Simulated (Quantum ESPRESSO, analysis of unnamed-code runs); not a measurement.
# V_Si-V_C (Si site 1) basal in SiC (P6_3mc): configuration coordinates (+1/0) (Quantum ESPRESSO)

How strongly does a change of charge (+1/0) at V_Si-V_C (Si site 1) basal couple to the lattice of SiC (P6_3mc)? Model: a cell of 96 host atoms with 1 Si and 1 C taken out.

Program: Quantum ESPRESSO 7.5. Level of theory: Quantum ESPRESSO plane-wave DFT, LDA, GBRV 1.5 LDA potentials; two charge states of a defect supercell and the line between their minima. Results are calculated unless marked as measured.

## Step 1: Starting point

The cell holds 94 atoms: 47 Si and 47 C. Cell: a = 10.593 Å, b = 10.593 Å, c = 10.011 Å, α = 90.0°, β = 90.0°, γ = 120.0°. It derives from SiC. Nearest the centre at fractional (0.583, 0.583, 0.469): C67 at 2.34 Å, Si74 at 2.34 Å, Si73 at 2.36 Å, C87 at 2.36 Å, Si76 at 2.37 Å, C45 at 2.37 Å, C84 at 2.98 Å, C90 at 3.18 Å. The cell carries charge +1.

The host's cell was relaxed beforehand at this level; the supercell's shortest repeat is 10.0 Å, and it is sampled at the zone centre.

## Step 2: Relaxation at charge +1

Each charge is relaxed from slightly displaced atoms, without symmetry and at a held total moment; a net charge is offset by a uniform background.

The input, pw.in:

```
&CONTROL
  calculation = 'relax'
  prefix = 'pwscf'
  outdir = './tmp'
  pseudo_dir = './pseudo'
  tprnfor = .true.
  disk_io = 'low'
  nstep = 90
  forc_conv_thr = 0.00047
  etot_conv_thr = 0.0001
/
&SYSTEM
  ibrav = 0
  nat = 94
  ntyp = 2
  ecutwfc = 45
  ecutrho = 360
  nbnd = 196
  occupations = 'smearing'
  smearing = 'fd'
  degauss = 0.00073499
  nspin = 2
  starting_magnetization(1) = 0.125
  starting_magnetization(2) = 0.125
  tot_magnetization = 1
  tot_charge = 1
  nosym = .true.
/
&ELECTRONS
  conv_thr = 9d-08
  electron_maxstep = 100
  mixing_beta = 0.3
/
&IONS
  ion_dynamics = 'bfgs'
/
ATOMIC_SPECIES
Si    28.0850 si_lda_v1.uspp.F.UPF
C     12.0110 c_lda_v1.2.uspp.F.UPF
CELL_PARAMETERS angstrom
   9.1737400652    5.2964611638    0.0000000000
  -9.1737400652    5.2964611638    0.0000000000
   0.0000000000    0.0000000000   10.0106189376
ATOMIC_POSITIONS angstrom
Si     0.0000184523    0.0044811831    4.9997236527
Si    -1.5423155554    2.6414105201    4.9889610222
Si     1.5298588319    2.6683338106    4.9964526227
[... 5 atom lines left out ...]
Si     0.0023512819    3.5281701362    7.4692015248
[... 7 atom lines left out ...]
C     -1.5385787338    2.6782368301    6.8916891397
C      1.5109673443    2.6493483253    6.8889055878
[... 1 atom line left out ...]
C      0.0100086978    1.7870649023    4.3739733471
[... 6 atom lines left out ...]
Si    -3.0616662858    5.3193141048    4.9974153464
[... 2 atom lines left out ...]
Si    -1.5356104109    4.4312095620    2.5114390034
[... 8 atom lines left out ...]
C     -3.0573840520    5.2806438945    1.8788247530
[... 2 atom lines left out ...]
C     -3.0878795492    5.2794900518    6.8856978411
C     -7.6767119086    4.4264167732    4.3579168338
[... 1 atom line left out ...]
C     -1.5269924244    4.3906651212    4.4028455121
[... 4 atom lines left out ...]
Si     3.0556020412    5.3109499881    5.0040355895
[... 1 atom line left out ...]
Si     1.5290760487    4.4080886428    2.4971438501
[... 1 atom line left out ...]
Si     7.6347148745    4.3979062385    2.5067025708
[... 7 atom lines left out ...]
C      3.0533853407    5.2941895091    1.8752604899
[... 2 atom lines left out ...]
C      3.0724100618    5.2943505378    6.8883835017
[... 1 atom line left out ...]
C      1.5221223975    4.4364422401    4.3654093850
[... 1 atom line left out ...]
C      7.6729684973    4.4359843275    4.3669306273
[... 3 atom lines left out ...]
Si    -1.5326437239    7.9452697672    4.9909279864
Si     1.5062542617    7.9421919230    4.9892600901
Si    -3.0825655902    7.0695334433    2.5007216964
Si     0.0060979125    7.0471088031    2.4917717940
Si     3.0429276947    7.0486485993    2.5045737946
Si    -1.5407012815    6.1845456766    7.5120492594
Si     1.5593341073    6.1583128466    7.5202714562
Si    -0.0013423038    8.8272248183    7.4852049632
[... 3 atom lines left out ...]
C     -0.0295319491    5.2476895876    1.8669754363
C     -1.5089532801    7.9453985443    1.8573389809
C      1.5148461798    7.9616509442    1.8772915659
C      0.0007199886    5.2956592370    6.8808312480
C     -1.5168755931    7.9529802552    6.8834908146
C      1.5133136525    7.9523583772    6.8699915379
C     -3.0415056852    7.0428824649    4.3820439662
C      3.0578029658    7.0420785440    4.4099378555
[... 2 atom lines left out ...]
C     -0.0009201456    8.8286835245    9.3732443964
K_POINTS gamma
```

Started as:

```
$ OMP_NUM_THREADS=1 mpirun -n 4 pw.x -in pw.in > pw.out
```

What it wrote:

```text
[shortened: banners, details of potentials and solvers, and blank lines are left out]
     gamma-point specific algorithms are used
     one sub-group per band group will be used
     scalapack distributed-memory algorithm (size of sub-group:  2*  2 procs)
     bravais-lattice index     =            0
     lattice parameter (alat)  =      20.0177  a.u.
     unit-cell volume          =    6564.7735 (a.u.)^3
     number of atoms/cell      =           94
     number of atomic types    =            2
     number of electrons       =       375.00 (up: 188.00, down: 187.00)
     number of Kohn-Sham states=          196
     kinetic-energy cutoff     =      45.0000  Ry
     charge density cutoff     =     360.0000  Ry
     scf convergence threshold =      9.0E-08
     mixing beta               =       0.3000
     number of iterations used =            8  plain     mixing
     energy convergence thresh.=      1.0E-04
     force convergence thresh. =      4.7E-04
     Exchange-correlation= SLA  PZ   NOGX NOGC
                           (   1   1   0   0   0   0   0)
     nstep                     =           90
     crystal axes: (cart. coord. in units of alat)
               a(1) = (   0.866025   0.500000   0.000000 )
               a(2) = (  -0.866025   0.500000   0.000000 )
               a(3) = (   0.000000   0.000000   0.945029 )
     PseudoPot. # 1 for Si read from file:
     si_lda_v1.uspp.F.UPF
     Pseudo is Ultrasoft + core correction, Zval =  4.0
[...]
PseudoPot. # 2 for C  read from file:
     c_lda_v1.2.uspp.F.UPF
     Pseudo is Ultrasoft + core correction, Zval =  4.0
     atomic species   valence    mass     pseudopotential
     Si                4.00    28.08500     Si( 1.00)
     C                 4.00    12.01100     C ( 1.00)
     Starting magnetic structure
     atomic species   magnetization
     Si              0.125
     C               0.125
     No symmetry found
     site n.     atom                  positions (alat units)
         1        Si     tau(   1) = (   0.0000017   0.0004230   0.4719872  )
         2        Si     tau(   2) = (  -0.1455987   0.2493562   0.4709712  )
         3        Si     tau(   3) = (   0.1444227   0.2518978   0.4716784  )
         4        Si     tau(   4) = (  -0.2895538   0.1673603   0.2366671  )
[...]
number of k points=     1  Fermi-Dirac smearing, width (Ry)=  0.0007
                       cart. coord. in units 2pi/alat
        k(    1) = (   0.0000000   0.0000000   0.0000000), wk =   1.0000000
     Dense  grid:   378706 G-vectors     FFT dimensions: ( 125, 125, 120)
     Smooth grid:   133853 G-vectors     FFT dimensions: (  90,  90,  81)
     Generating pointlists ...
     new r_m :   0.0706 (alat units)  1.4124 (a.u.) for type    1
     new r_m :   0.0706 (alat units)  1.4124 (a.u.) for type    2
     starting charge     375.9701, renormalised to     375.0000
     Self-consistent Calculation
     iteration #  1     ecut=    45.00 Ry     beta= 0.30
     total energy              =    -993.93950493 Ry
     estimated scf accuracy    <      23.87665545 Ry
     total magnetization       =     1.00 Bohr mag/cell
     absolute magnetization    =     3.38 Bohr mag/cell
     iteration #  2     ecut=    45.00 Ry     beta= 0.30
     total energy              =    -995.34072866 Ry
     estimated scf accuracy    <       4.55831362 Ry
     total magnetization       =     1.00 Bohr mag/cell
[...]
iteration # 10     ecut=    45.00 Ry     beta= 0.30
     total energy              =    -996.41753393 Ry
     estimated scf accuracy    <       0.01329897 Ry
     total magnetization       =     1.00 Bohr mag/cell
     absolute magnetization    =     1.23 Bohr mag/cell
[... 143 further cycles ...]
     iteration #  9     ecut=    45.00 Ry     beta= 0.30
     Magnetic moment per site  (integrated on atomic sphere of radius R)
     atom   1 (R=0.071)  charge=  0.8404  magn=  0.0005
     atom   2 (R=0.071)  charge=  0.8423  magn=  0.0000
     atom   3 (R=0.071)  charge=  0.8424  magn=  0.0000
     atom   4 (R=0.071)  charge=  0.8329  magn= -0.0002
[...]
End of self-consistent calculation
 ------ SPIN UP ------------
          k = 0.0000 0.0000 0.0000 ( 16713 PWs)   bands (ev):
    -6.2607  -5.1020  -5.0536  -4.9100  -4.8826  -4.8627  -4.8400  -4.8101
    -4.5745  -3.7805  -3.7739  -3.7297  -3.7277  -3.7235  -3.7083  -3.7029
    -3.6770  -3.6434  -3.6390  -3.5266  -3.1412  -2.7923  -2.7398  -2.6606
    -2.4435  -2.2254  -2.2164  -2.0848  -1.9935  -1.9574  -1.8654  -1.7292
[...]
------ SPIN DOWN ----------
          k = 0.0000 0.0000 0.0000 ( 16713 PWs)   bands (ev):
    -6.2532  -5.1010  -5.0432  -4.9068  -4.8767  -4.8568  -4.8091  -4.8029
    -4.5696  -3.7797  -3.7728  -3.7280  -3.7217  -3.7191  -3.6939  -3.6937
    -3.6674  -3.6437  -3.5887  -3.5098  -3.1142  -2.7737  -2.7288  -2.6677
    -2.4218  -2.1924  -2.1886  -2.0783  -1.9869  -1.9489  -1.8561  -1.7255
[...]
the spin up/dw Fermi energies are     9.5869    9.4867 ev
!    total energy              =    -996.51427532 Ry
     estimated scf accuracy    <          2.7E-10 Ry
     smearing contrib. (-TS)   =      -0.00000044 Ry
     internal energy E=F+TS    =    -996.51427488 Ry
     The total energy is F=E-TS. E is the sum of the following terms:
     one-electron contribution =     227.16739781 Ry
     hartree contribution      =     123.60246540 Ry
     xc contribution           =    -380.91320945 Ry
     ewald contribution        =    -966.37092863 Ry
     total magnetization       =     1.00 Bohr mag/cell
     absolute magnetization    =     1.65 Bohr mag/cell
     convergence has been achieved in   9 iterations
     Forces acting on atoms (cartesian axes, Ry/au):
     atom    1 type  1   force =    -0.00007300   -0.00016562    0.00000567
     atom    2 type  1   force =     0.00010135   -0.00016964   -0.00001243
     atom    3 type  1   force =    -0.00019515   -0.00020836   -0.00003838
     atom    4 type  1   force =     0.00016082    0.00018424   -0.00007214
[...]
Total force =     0.002795     Total SCF correction =     0.000019
     Energy error            =      2.0E-05 Ry
     Gradient error          =      5.1E-04 Ry/Bohr
     number of scf cycles    =  13
     number of bfgs steps    =  12
     energy             old  =    -996.5142549986 Ry
     energy             new  =    -996.5142753240 Ry
     CASE: energy            _new < energy            _old
     new trust radius        =       0.0016443150 bohr
     new conv_thr            =       0.0000000009 Ry
ATOMIC_POSITIONS (angstrom)
Si              -0.0033856006        0.0173444185        5.0106324730
Si              -1.5269063290        2.6405502854        5.0225084222
Si               1.5197689835        2.6405684232        5.0225401404
Si              -3.0618279682        1.7730944887        2.4975769962
[...]
Generating pointlists ...
     Self-consistent Calculation
     iteration #  1     ecut=    45.00 Ry     beta= 0.30
     total energy              =    -996.51428647 Ry
     estimated scf accuracy    <       0.00000639 Ry
     total magnetization       =     1.00 Bohr mag/cell
     absolute magnetization    =     1.65 Bohr mag/cell
     iteration #  2     ecut=    45.00 Ry     beta= 0.30
     total energy              =    -996.51428636 Ry
     estimated scf accuracy    <       0.00000181 Ry
     total magnetization       =     1.00 Bohr mag/cell
[...]
iteration #  8     ecut=    45.00 Ry     beta= 0.30
     total energy              =    -996.51428661 Ry
     estimated scf accuracy    <          9.4E-10 Ry
     total magnetization       =     1.00 Bohr mag/cell
     absolute magnetization    =     1.65 Bohr mag/cell
     iteration #  9     ecut=    45.00 Ry     beta= 0.30
     Magnetic moment per site  (integrated on atomic sphere of radius R)
     atom   1 (R=0.071)  charge=  0.8404  magn=  0.0005
     atom   2 (R=0.071)  charge=  0.8424  magn=  0.0000
     atom   3 (R=0.071)  charge=  0.8425  magn=  0.0000
     atom   4 (R=0.071)  charge=  0.8329  magn= -0.0002
[...]
End of self-consistent calculation
 ------ SPIN UP ------------
          k = 0.0000 0.0000 0.0000 ( 16713 PWs)   bands (ev):
    -6.2606  -5.1018  -5.0539  -4.9096  -4.8825  -4.8624  -4.8401  -4.8105
    -4.5743  -3.7806  -3.7738  -3.7297  -3.7274  -3.7232  -3.7081  -3.7027
    -3.6768  -3.6436  -3.6391  -3.5267  -3.1414  -2.7922  -2.7399  -2.6604
    -2.4432  -2.2254  -2.2164  -2.0849  -1.9931  -1.9575  -1.8649  -1.7293
[...]
------ SPIN DOWN ----------
          k = 0.0000 0.0000 0.0000 ( 16713 PWs)   bands (ev):
    -6.2531  -5.1008  -5.0434  -4.9064  -4.8766  -4.8565  -4.8091  -4.8033
    -4.5694  -3.7797  -3.7726  -3.7280  -3.7214  -3.7188  -3.6937  -3.6936
    -3.6672  -3.6439  -3.5888  -3.5100  -3.1145  -2.7736  -2.7289  -2.6674
    -2.4215  -2.1923  -2.1886  -2.0784  -1.9865  -1.9490  -1.8556  -1.7257
[...]
the spin up/dw Fermi energies are     9.5868    9.4866 ev
!    total energy              =    -996.51428661 Ry
     estimated scf accuracy    <          1.4E-10 Ry
     smearing contrib. (-TS)   =      -0.00000044 Ry
     internal energy E=F+TS    =    -996.51428617 Ry
     The total energy is F=E-TS. E is the sum of the following terms:
     one-electron contribution =     227.18989697 Ry
     hartree contribution      =     123.59158337 Ry
     xc contribution           =    -380.91280525 Ry
     ewald contribution        =    -966.38296127 Ry
     total magnetization       =     1.00 Bohr mag/cell
     absolute magnetization    =     1.65 Bohr mag/cell
     convergence has been achieved in   9 iterations
     Forces acting on atoms (cartesian axes, Ry/au):
     atom    1 type  1   force =    -0.00010857   -0.00020079    0.00000475
     atom    2 type  1   force =     0.00017983   -0.00010870   -0.00001156
     atom    3 type  1   force =    -0.00014752   -0.00008605   -0.00004052
     atom    4 type  1   force =     0.00014875    0.00022239   -0.00015132
[...]
Total force =     0.002237     Total SCF correction =     0.000014
     Energy error            =      1.1E-05 Ry
     Gradient error          =      3.8E-04 Ry/Bohr
     bfgs converged in  14 scf cycles and  13 bfgs steps
     (criteria: energy <  1.0E-04 Ry, force <  4.7E-04 Ry/Bohr)
     End of BFGS Geometry Optimization
     Final energy             =    -996.5142866099 Ry
Begin final coordinates
ATOMIC_POSITIONS (angstrom)
Si              -0.0033856006        0.0173444185        5.0106324730
Si              -1.5269063290        2.6405502854        5.0225084222
Si               1.5197689835        2.6405684232        5.0225401404
Si              -3.0618279682        1.7730944887        2.4975769962
[...]
End final coordinates
   JOB DONE.
```

The job ended after 27 min (4 MPI ranks of Arm Neoverse V2, shared host; peak memory 2.8 GiB).

Step by step:

```
step  energy less that of the first step (eV)
   0                                   0.0000
   1                                  -0.9036
   2                                  -1.0774
   3                                  -1.1635
   4                                  -1.2241
   5                                  -1.2527
   6                                  -1.2672
   7                                  -1.2746
   8                                  -1.2784
   9                                  -1.2805
  10                                  -1.2817
  11                                  -1.2823
  12                                  -1.2826
  13                                  -1.2828
```

The atoms that moved most (Å):

```
atom      dx      dy      dz  length
 C67   0.156  -0.111  -0.017   0.192
 C45  -0.158  -0.065  -0.054   0.179
 C87  -0.004  -0.034   0.176   0.179
 C84   0.026   0.085   0.055   0.104
 C91  -0.038   0.019  -0.039   0.058
Si76  -0.010   0.055  -0.012   0.057
 C24   0.008  -0.017   0.049   0.052
 C88   0.014  -0.030  -0.039   0.051
```

Levels next to the filling edge at the end (bands from 1, the run's own zero):

```
spin  band  energy (eV)  filled by count
  up   184        8.670              yes
  up   185        8.997              yes
  up   186        9.060              yes
  up   187        9.211              yes
  up   188        9.481              yes
  up   189        9.693               no
  up   190       11.066               no
  up   191       11.483               no
  up   192       11.556               no
  up   193       11.558               no
down   183        8.565              yes
down   184        8.741              yes
down   185        9.004              yes
down   186        9.077              yes
down   187        9.227              yes
down   188        9.795               no
down   189       10.082               no
down   190       11.066               no
down   191       11.489               no
down   192       11.561               no
```

First to last step the energy falls by 1.283 eV; the largest move, 0.19 Å, is that of C67.

[end of part 1 of 2]

[Logs are printed without paths, hosts, clocks, repeated set-up lines and the standing remarks that a program may print on its own settings, such as how far it seeks lower states.]

[Hosts, paths, dates, database ids (printed as entryN), source tags and the programs' standing remarks are cut or masked in the printed files.]
